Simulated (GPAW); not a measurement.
## Ti chain with two Pt atoms in line: current against bias, fitted and tested on a withheld row

System: Ti chain with two Pt atoms in line, 14 Ti and 2 Pt in the cell. Cell as run: a = 9.000, b = 9.000, c = 36.867 Å, angles 90.0, 90.0, 90.0°, 16 atoms. From the study “A Ti chain with two Pt atoms in line: transmission at several levels”.

Method: GPAW LCAO, PAW setups; Landauer transmission from Green's functions with principal layers (ASE), zero bias; GPAW LCAO, PAW setups; Landauer transmission from Green's functions with principal layers (ASE), zero bias (GPAW 26.7.0). Settings shared by all rows: DZP basis, PBE, grid spacing 0.2 Å, smearing width 0.1 eV, energies (-2, 2, 0.05) eV, broadening 0.0001 eV, 1×1×2 SCF mesh, 10 k-points along the leads, period 11.5 Å, temperature 77 K. The geometry was built from estimated bond lengths and not relaxed, so the numbers describe this model structure. The run had no spin polarisation, so a magnetic state, which chains and small molecules with open shells often have, wasn't tested. Spin-orbit coupling is left out, which matters for the heavy atoms here. The currents use the zero-bias T(E) throughout, which holds only while the bias is small against the distance to the nearest feature.

Current through one cell, from the zero-bias transmission. not self-consistent under bias; the bias window is split evenly.

Results; the value marked ? is withheld:

| bias (V) | current (μA) |
| --- | --- |
| 0.1 | 14.5 |
| 0.2 | 28.9 |
| 0.5 | 70.9 |
| 1 | ? |
| 1.5 | 194.7 |
| 2 | 245.3 |

Fit the rows given and predict the current at bias = 1 V.

**Law.** With a transmission fixed at zero bias and a window split evenly, the current is odd in the bias: the first term is the conductance and the next ones follow the change of the transmission across the window. In symbols, I = c1 V + c3 V³ + c5 V⁵, with current in μA.

**Fit.** Least squares on 5 rows gives c1 = 143.867, c3 = -7.476 and c5 = 0.54303.

| bias (V) | computed | fit | computed − fit |
| --- | --- | --- | --- |
| 0.1 | 14.5 | 14.38 | 0.12 |
| 0.2 | 28.9 | 28.71 | 0.19 |
| 0.5 | 70.9 | 71.02 | -0.12 |
| 1.5 | 194.7 | 194.69 | 0.01 |
| 2 | 245.3 | 245.30 | 0.00 |

In this fit the linear term is a conductance of 1.86 G₀ (G₀ = 77.48 μS).

**Prediction.** At bias = 1 V the law predicts 136.93 μA. The computed value is 134.8 μA, 2.13 below the prediction (1.6 % of it). The row lies between fitted rows, so this is an interpolation. The miss is 19 times the rms residual of the fit, 0.11.

Run time: 3.3 min on 1 thread of Arm Neoverse V2, shared host (GPAW, transmission, PBE, LCAO, Ti7Pt, 16 atoms, k-mesh 1×1×2, basis dzp, transverse mesh 1×1).

[Hosts, paths, dates, database ids (printed as entryN), source tags and the programs' standing remarks are cut or masked in the printed files.]
